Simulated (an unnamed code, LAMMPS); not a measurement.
# A ladder of settings on liquid Al9Ni at 1795 K (100 atoms), part 2 of 3

Aim: see how far forces, energy and pressure of liquid Al9Ni at 1795 K (100 atoms) move when the settings change, and what each change costs. A setting counts as converged where the r.m.s. difference of forces stays under 1 % of the r.m.s. force.

unnamed code; Kohn-Sham DFT, PBE, PAW (set soft_2), plane waves.

The cell: 90 Al and 10 Ni. The starting topology of bonds comes from the classical model.

So far. Step 3 (Plane-wave single point): The r.m.s. force component of 1.0 eV/Å and the pressure of 1.1 GPa set the scale for the differences below.

## Step 4: Cutoff 600 eV

The basis is enlarged, to see how much basis error the reference still holds. It goes from 420 to 600 eV.

input.yaml

```yaml
crystal:
  lattice:
    - [12.3626, 0.0, 0.0]
    - [0.0, 12.3626, 0.0]
    - [0.0, 0.0, 12.3626]
  atoms:
    [... the 100 atom lines of step 3 ...]
magnetization:
  spin_polarized: true
kpoints:
  mp_grid: { grid: [2, 2, 2] }
hamiltonian:
  xc: pbe
scf:
  occupations: { method: methfessel_paxton, width: 0.15 }
  lower_state_search: "off"
output:
  forces: true
  stress: true
  populations: true
  dos:
    method: { smearing: { sigma: 0.1 } }
    de: 0.1
    projected: { site_lists: { Al: [Al], Ni: [Ni] } }
  eigenvalues: true
basis:
  ecutwfc: "600 eV"
```

Run with:

```console
> dft run input.yaml --threads 8 --pin off --max-ram 15872MiB --backend cpu --events-out ev --progress --plain --runs-dir out
```

Numbers of over 12 decimals in the logs are rounded to 6 here.

What it wrote:

```text
[...]
Crystal: 100 atoms, lattice volume = 1889.424 Å³
Basis set: ecut = 600 eV, 62933 PW (Γ), exchange–correlation on 200×200×200 points (8 copies of the dense FFT grid, shifted against one another)
Bands: 328, of which v1, the nominal top of the filled ones, is band 225 counted from 1 (224 counted from 0)
Symmetry: 1 space group operations
[...]
k-points: 8
[...]
Starting moments: Σ|m| = 6 μB on 10 of 100 sites
[...]
SCF iter   1: F=—  HF=-106768.468551 eV  |F-HF|=—  |Δ(HF+E_count)|=         —  Δρ=5.96e-2 (↑2.75e-2 ↓5.96e-2)  dr2=2.37e2  dr2_m=5.07e0  M=0.621 μB ∫|m|=0.962 μB  β_m=0.30  ethr=3.10e-3  ⟨swp⟩=8.8  Hψ=28849  notcnv=0
[...]
SCF iter  34: F=-106741.932320 eV  HF=-106741.932320 eV  |F-HF|=7.57e-9  |Δ(HF+E_count)|=  5.38e-10  S|Δr|=    0.00e0  Δρ=4.13e-7 (↑4.13e-7 ↓2.91e-7)  dr2=7.90e-9  dr2_m=2.81e-10  M=-0.000 μB ∫|m|=0.000 μB  ethr=1.90e-12  ⟨swp⟩=1.6  Hψ=12350  notcnv=0
[...]
SCF 1 converged in 34 iterations: F = -106741.932320 eV  dr2 = 7.90e-9
[...]
SCF converged after 34 iterations
Magnetization: -0.0000 μB (225.0000 up, 225.0000 down)
Absolute magnetization: 0.0001 μB (∫|ρ↑−ρ↓|, with the PAW one-centre terms)
[...]
Per-site moments (μB) at R_I (Å): [(8.656565622935609e-9, 1.034154), (-1.445771039435361e-8, 0.951009), (-1.6273438818424982e-8, 0.990381), (-7.978488659082728e-8, 1.043435), (-1.0711378386758752e-7, 1.021795), [...]
Free energy (F): -106741.932320 eV
[...]
Internal energy: -106741.926469 eV  (E = F + TS)
E sigma→0 (E₀):  -106741.930858 eV
Entropy (-TS):   -0.005851 eV (-0.059 meV/atom)
Fermi energy:    6.600177 eV
[...]
--- Forces (eV/Å), atoms counted from 1 ---
  atom   1  Al    -1.37858050    -0.34348374    -0.35273397
  atom   2  Al     2.93145198     0.41196116     0.43282904
  atom   3  Al    -0.28783997     0.02065221     1.15267075
  atom   4  Al    -0.18195926    -0.93585458    -0.43645096
  atom   5  Al    -0.69732133    -0.15031736     0.40443100
  atom   6  Al     0.00694928     0.21772748     0.02132922
  atom   7  Al     1.23154775     0.25693246    -0.54286745
  atom   8  Al     1.00682020     0.93254959     0.50094457
  atom   9  Al    -0.30435326    -0.04681500    -0.18573211
  atom  10  Al     0.49223091    -0.25457475     0.97425234
  atom  11  Al     0.14326714     0.55013539    -0.33164021
  atom  12  Al     1.81563582     0.77224745    -1.94619707
  atom  13  Al     0.49953291    -1.19552932    -0.01893471
  atom  14  Al     0.23917957    -0.55347866     0.14333238
[...]
atom  99  Ni    -0.43139131    -0.09067057    -0.73915698
  atom 100  Ni     0.94961554    -2.18862365    -0.82396640
  max |Σ_I F_I| component: 2.29e-5 eV/Å
--- Stress (GPa, compression-positive) ---
       -0.132921       0.222119       0.018903
        0.222119       2.043463       0.346115
        0.018904       0.346115       1.255080
  P = ⅓ Tr σ = 1.0552 GPa (10.552 kbar)
--- Band table (eV; the first three rows and the last of 16) ---
[...]
--- Löwdin populations: 100 sites ---
  site symbol       q [e]    m [muB]
     0     Al      2.9315     0.0000
     1     Al      2.9835    -0.0000
     2     Al      3.0125    -0.0000
[...]
99     Ni     17.5557    -0.0000
  spilling = 0.009743 (of n_electrons = 450.000000)
```

Elapsed: 23 min, on 8 threads of Arm Neoverse N1, shared host; peak memory 12 GiB; 2.9 h of CPU time.

Forces differ from the reference by 0.19 meV/Å r.m.s., 0.019 % of their size, well within a tolerance of 1 %; the energy by -0.58 meV/atom.

## Step 5: Γ point alone

Dropping to Γ tests how far the cell itself samples the zone.

input.yaml, the sections that differ from step 4:

```yaml
kpoints:
  mp_grid: { grid: [1, 1, 1] }
output:
  forces: true
  stress: true
  populations: true
  dos:
    method: { smearing: { sigma: 0.15 } }
    de: 0.1
    projected: { site_lists: { Al: [Al], Ni: [Ni] } }
  eigenvalues: true
# crystal, magnetization, hamiltonian, scf: as in step 4
# basis: removed
```

What it wrote:

```text
[...]
Crystal: 100 atoms, lattice volume = 1889.424 Å³
Basis set: ecut = 420 eV, 37073 PW (Γ), exchange–correlation on 180×180×180 points (8 copies of the dense FFT grid, shifted against one another)
Bands: 328, of which v1, the nominal top of the filled ones, is band 225 counted from 1 (224 counted from 0)
Symmetry: 1 space group operations
[...]
k-points: 1
[...]
Starting moments: Σ|m| = 6 μB on 10 of 100 sites
[...]
SCF iter   1: F=—  HF=-106762.421423 eV  |F-HF|=—  |Δ(HF+E_count)|=         —  Δρ=5.93e-2 (↑2.75e-2 ↓5.93e-2)  dr2=2.43e2  dr2_m=5.01e0  M=0.775 μB ∫|m|=1.178 μB  β_m=0.30  ethr=3.10e-3  ⟨swp⟩=7.5  Hψ=3294  notcnv=0
[...]
SCF iter  38: F=-106735.887974 eV  HF=-106735.887974 eV  |F-HF|=1.50e-8  |Δ(HF+E_count)|=   1.25e-9  S|Δr|=    0.00e0  Δρ=4.82e-7 (↑4.64e-7 ↓4.82e-7)  dr2=1.57e-8  dr2_m=8.81e-11  M=0.000 μB ∫|m|=0.000 μB  ethr=1.00e-12  ⟨swp⟩=1.0  Hψ=1577  notcnv=0
[...]
SCF 1 converged in 38 iterations: F = -106735.887974 eV  dr2 = 1.57e-8
[...]
SCF converged after 38 iterations
Magnetization: 0.0001 μB (225.0000 up, 225.0000 down)
Absolute magnetization: 0.0001 μB (∫|ρ↑−ρ↓|, with the PAW one-centre terms)
[...]
Per-site moments (μB) at R_I (Å): [(1.4456339003926245e-7, 1.034154), (4.174824531651681e-8, 0.951009), (3.20939367136735e-8, 0.990381), (2.3050716047307863e-7, 1.043435), (1.6334042802248634e-8, 1.021795), [...]
Free energy (F): -106735.887974 eV
[...]
Internal energy: -106735.855532 eV  (E = F + TS)
E sigma→0 (E₀):  -106735.879864 eV
Entropy (-TS):   -0.032443 eV (-0.324 meV/atom)
Fermi energy:    6.511585 eV
[...]
--- Forces (eV/Å), atoms counted from 1 ---
  atom   1  Al    -1.53598730    -0.45239065    -0.36048586
  atom   2  Al     2.77038166     0.38830648     0.44260109
  atom   3  Al    -0.28793676     0.04272670     1.03019002
  atom   4  Al    -0.24518469    -0.78659578    -0.53623793
  atom   5  Al    -0.66693509    -0.16470024     0.36069973
  atom   6  Al    -0.15620919     0.02141042     0.01537281
  atom   7  Al     1.28222175     0.39107454    -0.31918801
  atom   8  Al     1.14600944     0.69932188     0.39534563
  atom   9  Al    -0.46299025    -0.17287409    -0.22634317
  atom  10  Al     0.39334846    -0.21097639     0.93547280
  atom  11  Al     0.18050133     0.60170154    -0.17664007
  atom  12  Al     1.97045612     0.73165383    -1.99391513
  atom  13  Al     0.55710901    -1.10971340    -0.12499450
  atom  14  Al     0.26352887    -0.46704673     0.30891529
[...]
atom  99  Ni    -0.50906062    -0.10142746    -0.86414216
  atom 100  Ni     0.84957515    -2.15646083    -0.72362926
  max |Σ_I F_I| component: 3.88e-5 eV/Å
--- Stress (GPa, compression-positive) ---
        0.274739       0.225245       0.241477
        0.225245       2.584081       0.152737
        0.241477       0.152737       2.025679
  P = ⅓ Tr σ = 1.6282 GPa (16.282 kbar)
--- Band table (eV) ---
[...]
--- Löwdin populations: 100 sites ---
  site symbol       q [e]    m [muB]
     0     Al      2.9204     0.0000
     1     Al      2.9658     0.0000
     2     Al      3.0297     0.0000
[...]
99     Ni     17.5472    -0.0000
  spilling = 0.009849 (of n_electrons = 450.000000)
```

It took 1.8 min on 8 threads; peak memory 3.6 GiB; 14 min of CPU time.

Forces differ from the reference by 115 meV/Å r.m.s., 11 % of their size, far over a tolerance of 1 %; the energy by +60 meV/atom and the pressure by +0.57 GPa. The setting is coarser than the default on purpose.

## Step 6: Support functions medium

The cell is solved in localised support functions. The level medium gives here a grid of 60×60×60 points and a radius of 4.00 Å.

This step: Kohn-Sham DFT, PBE, PAW (set soft_2), localised support functions (medium) (unnamed code).

input.yaml, the sections that differ from step 5:

```yaml
kpoints:
  mp_grid: { grid: [2, 2, 2] }
scf:
  occupations: { method: methfessel_paxton, width: 0.15 }
  eigensolver: { kind: { support_functions: { accuracy: medium } } }
  max_iter: 150
  lower_state_search: "off"
output:
  forces: true
  stress: true
# crystal, magnetization, hamiltonian: as in step 5
```

What it wrote:

```text
Warning: scf.eigensolver.kind.support_functions: disabling space-group detection — the functions' gradient is summed over unrotated k-points, so no spatial operation reduces the k-mesh or symmetrises the density; time reversal is kept, so that k and −k are solved as one point where they differ and the mesh holds both, and exact exchange and, on two spinor components, a DFT+U term hold to it where the run has them: [...]
settings of this run that can trade accuracy for cost: scf.eigensolver.kind.support_functions [...]
no check for spin states of lower energy is made in this run (scf.lower_state_search: off)
[...]
Crystal: 100 atoms, lattice volume = 1889.424 Å³
Basis set: ecut = 420 eV, 37073 PW (Γ), exchange–correlation on 180×180×180 points (8 copies of the dense FFT grid, shifted against one another)
Bands: 274, of which v1, the nominal top of the filled ones, is band 225 counted from 1 (224 counted from 0)
Symmetry: 1 space group operations
k-points: 8
[...]
Starting moments: Σ|m| = 6 μB on 10 of 100 sites
Other spin states: not tried
[...]
Eigensolver: Support functions (medium, 60×60×60 points, laid for a spacing of at most 0.228497 Å, radius 3.998716 Å, 1 species' potentials softened for the grid, 2 wholly corrected for its errors in the mean over positions, 2 with the egg-box correction, energy correction by stochastic trace)
[...]
SCF iter   1: F=—  HF=-106727.608415 eV  |F-HF|=—  |Δ(HF+E_count)|=         —  Δρ=6.21e-2 (↑2.86e-2 ↓6.21e-2)  dr2=2.41e2  dr2_m=5.20e0  M=0.593 μB ∫|m|=0.924 μB  β_m=0.30  ethr=1.00e-1
[...]
SCF iter  30: F=-106741.928314 eV  HF=-106741.928314 eV  |F-HF|=2.04e-8  |Δ(HF+E_count)|=   5.15e-4  S|Δr|=    0.00e0  Δρ=1.33e-6 (↑1.33e-6 ↓1.15e-6)  dr2=1.23e-7  dr2_m=7.54e-9  M=0.000 μB ∫|m|=0.001 μB  ethr=8.19e-11
[...]
SCF 1 converged in 30 iterations: F = -106741.951566 eV  dr2 = 1.23e-7
[...]
SCF converged after 30 iterations
Magnetization: 0.0004 μB (225.0002 up, 224.9998 down)
Absolute magnetization: 0.0008 μB (∫|ρ↑−ρ↓|, with the PAW one-centre terms)
[...]
Per-site moments (μB) at R_I (Å): [(-6.844000149609439e-8, 1.034154), (2.330518550817246e-7, 0.951009), (1.582906800316679e-7, 0.990381), (5.287249736514343e-7, 1.043435), (2.6665030964469724e-7, 1.021795), [...]
Free energy (F): -106741.951566 eV
[...]
Internal energy: -106741.945813 eV  (E = F + TS)
E sigma→0 (E₀):  -106741.950128 eV
Entropy (-TS):   -0.005754 eV (-0.058 meV/atom)
Fermi energy:    6.600487 eV
[...]
--- Forces (eV/Å), atoms counted from 1 ---
  atom   1  Al    -1.37823149    -0.34320938    -0.35246072
  atom   2  Al     2.93129375     0.41186073     0.43305492
  atom   3  Al    -0.28760646     0.02067435     1.15272018
  atom   4  Al    -0.18161987    -0.93588639    -0.43649244
  atom   5  Al    -0.69722600    -0.15031392     0.40441028
  atom   6  Al     0.00675017     0.21769216     0.02132573
  atom   7  Al     1.23139124     0.25708255    -0.54303484
  atom   8  Al     1.00628523     0.93234954     0.50090230
  atom   9  Al    -0.30443593    -0.04671198    -0.18552936
  atom  10  Al     0.49185566    -0.25464059     0.97385272
  atom  11  Al     0.14324946     0.55028293    -0.33162361
  atom  12  Al     1.81546530     0.77221035    -1.94593319
  atom  13  Al     0.49946089    -1.19535623    -0.01891406
  atom  14  Al     0.23926511    -0.55331269     0.14344960
[...]
atom  99  Ni    -0.43160767    -0.09096246    -0.73915663
  atom 100  Ni     0.94876960    -2.18811594    -0.82374272
  max |Σ_I F_I| component: 4.02e-3 eV/Å
--- Stress (GPa, compression-positive) ---
       -0.131582       0.222412       0.018997
        0.222413       2.044419       0.345969
        0.018997       0.345969       1.255754
  P = ⅓ Tr σ = 1.0562 GPa (10.562 kbar)
--- Band table (eV; the first three rows and the last of 16) ---
[...]
guard bands above this table: 35 of the run's 274 bands (output.publish_guard_bands: true publishes all)
[...]
```

It took 7.8 min on 8 threads; peak memory 3.4 GiB; 58 min of CPU time.

The program notes that the band table was not solved further than the SCF left it and it switched symmetry off.

Keys that differ from the reference: support_functions.accuracy = "medium" and scf.max_iter = 150.

Forces differ from the reference by 0.34 meV/Å r.m.s., 0.034 % of their size, well within a tolerance of 1 %; the energy by -0.77 meV/atom.

## Step 7: What each setting buys

Each row is set against the plane-wave reference (Kohn-Sham DFT, PBE, PAW (set soft_2), plane waves; r.m.s. force component 1.01 eV/Å). Energies are set beside the reference only for runs with its functional, potentials and electron count. The program adds a Pulay correction for the finite basis to its stress, so pressure follows the cutoff otherwise than in a code without one. Times are for 8 threads of Arm Neoverse N1, shared host. The reference's time includes the DOS and grids, which some other runs skip.

| run | Δ force, r.m.s. (meV/Å) | share of r.m.s. force (%) | Δ energy (meV/atom) | Δ pressure (GPa) | cycles | time | host memory (GiB) |
| --- | --- | --- | --- | --- | --- | --- | --- |
| reference | - | - | - | - | 36 | 17 min | 12 |
| cutoff 600 eV | 0.193 | 0.0191 | -0.576 | -0.0019 | 34 | 23 min | 12 |
| Γ point alone | 115 | 11.4 | 59.9 | 0.571 | 38 | 1.8 min | 3.6 |
| support functions medium | 0.344 | 0.0342 | -0.768 | -9.0e-4 | 30 | 7.8 min | 3.4 |

## Step 8: The reference in detail

With the settings judged, the reference run is read for its physics.

Neighbours are counted within 3.48 Å (Al-Al), 3.48 Å (Al-Ni), 3.48 Å (Ni-Ni), cutoffs set anew for this text.

Length of the force by element and coordination:

| element | coordination | atoms | mean length of the force (eV/Å) | spread | least | most |
| --- | --- | --- | --- | --- | --- | --- |
| Al | all | 90 | 1.48 | 0.969 | 0.219 | 5.20 |
| Al | 6 | 3 | 1.77 | 0.295 | 1.36 | 2.06 |
| Al | 7 | 2 | 1.32 | 0.204 | 1.12 | 1.53 |
| Al | 8 | 20 | 1.48 | 0.826 | 0.219 | 2.99 |
| Al | 9 | 25 | 1.51 | 0.901 | 0.373 | 5.16 |
| Al | 10 | 22 | 1.58 | 1.31 | 0.275 | 5.20 |
| Al | 11 | 12 | 1.35 | 0.951 | 0.360 | 3.89 |
| Al | 12 | 6 | 1.23 | 0.339 | 0.923 | 1.76 |
| Ni | all | 10 | 1.30 | 0.716 | 0.572 | 2.73 |
| Ni | 8 | 1 | 1.54 | 0 | 1.54 | 1.54 |
| Ni | 9 | 2 | 0.907 | 0.149 | 0.758 | 1.06 |
| Ni | 10 | 3 | 1.94 | 0.974 | 0.572 | 2.73 |
| Ni | 11 | 3 | 0.841 | 0.0166 | 0.821 | 0.862 |
| Ni | 12 | 1 | 1.32 | 0 | 1.32 | 1.32 |

Density of states as counts of states in windows of 1 eV (from the Fermi level), total and the larger projections:

| from (eV) | to (eV) | total up | total down | Al p | Al s | Ni d |
| --- | --- | --- | --- | --- | --- | --- |
| -18 | -11 | 0.0 | 0.0 | 0.0 | 0.0 | 0.0 |
| -11 | -10 | 0.1 | 0.1 | 0.0 | 0.2 | 0.0 |
| -10 | -9 | 4.6 | 4.6 | 3.2 | 5.5 | 0.0 |
| -9 | -8 | 8.0 | 8.0 | 7.8 | 7.5 | 0.0 |
| -8 | -7 | 11.1 | 11.1 | 12.1 | 9.3 | 0.1 |
| -7 | -6 | 12.4 | 12.4 | 13.9 | 9.9 | 0.3 |
| -6 | -5 | 14.7 | 14.7 | 17.1 | 10.8 | 0.8 |
| -5 | -4 | 15.8 | 15.8 | 18.5 | 10.0 | 2.3 |
| -4 | -3 | 22.1 | 22.1 | 25.4 | 9.3 | 8.3 |
| -3 | -2 | 35.0 | 35.0 | 29.5 | 7.5 | 31.7 |
| -2 | -1 | 35.5 | 35.5 | 27.6 | 7.8 | 34.0 |
| -1 | 0 | 26.8 | 26.8 | 29.7 | 9.3 | 12.5 |
| 0 | 1 | 23.2 | 23.2 | 30.0 | 10.0 | 3.4 |
| 1 | 2 | 22.4 | 22.4 | 29.4 | 9.5 | 1.8 |
| 2 | 3 | 26.1 | 26.1 | 33.9 | 10.6 | 1.2 |

The curve was stored every 0.100 eV, coarse against its broadening of 0.08 eV, so these counts are rough.

The stored curve holds about 372 of the 450 electrons; the rest, give or take the few that broadening carries across the Fermi level, lie in deeper levels below its range.

The levels nearest the highest filled one (over half full), pooled over k-points and spins:

| level less the highest filled one (eV) | occupation |
| --- | --- |
| -0.0085 | 0.655 |
| -0.0085 | 0.655 |
| -6.0e-4 | 0.613 |
| -6.0e-4 | 0.613 |
| 0 | 0.609 |
| 0 | 0.609 |
| 0.02 | 0.498 |
| 0.02 | 0.498 |
| 0.0205 | 0.495 |
| 0.0205 | 0.495 |
| 0.0227 | 0.482 |
| 0.0227 | 0.482 |

Electrostatic potential energy in the ac plane at fractional y = 0.242, with atoms of Al and Ni within 0.2 Å of it. With pseudopotentials it is smooth inside the atoms' cores, unlike the true potential.

Ten even steps from '0' (-12 eV) to '9' (10 eV), each cell a mean:
```
77789973111489988887667899851002688
65678850352169988887789999975336888
42368861131279997533479999887788987
54478986434789985133138998777899997
87889999888888874044127998766799999
99888999997667887311368998888899999
98777899997667887656788777899999999
88777899998878861003774113689998778
68888899999999820000451000489863113
37888899999999840001673102689731441
47888889999988876457898667899831330
78988889999875578999999999999974224
99999988888853358999999999999998888
88889841015776678999999999998777899
87788600001788889988889999985211378
88888610002899999987788999961254148
98765654357899999987678999972142158
86211147887667899987667899987423589
85135216873102689987778889999888899
86211147861001587545788876788999999
88755689975224786002788753478999999
55789999998888997424788754578999987
22579999999999999876567887877667874
34689998767899999875446899863114675
```
Columns run along a (12.4 Å; values clipped at the 3rd and 97th percentile), rows up along c (12.4 Å). Atoms in or near the plane, at fractional coordinates: Al at (0.93, 0.58), Al at (0.87, 0.33), Al at (0.54, 0.82), Al at (0.12, 0.22), Al at (0.26, 0.92), Ni at (0.23, 0.38), Ni at (0.50, 0.63).

(Continued in part 3 of 3.)

[Logs are printed without paths, hosts, clocks, repeated set-up lines and the standing remarks that a program may print on its own settings, such as how far it seeks lower states.]

[Hosts, paths, dates, database ids (printed as entryN), source tags and the programs' standing remarks are cut or masked in the printed files.]
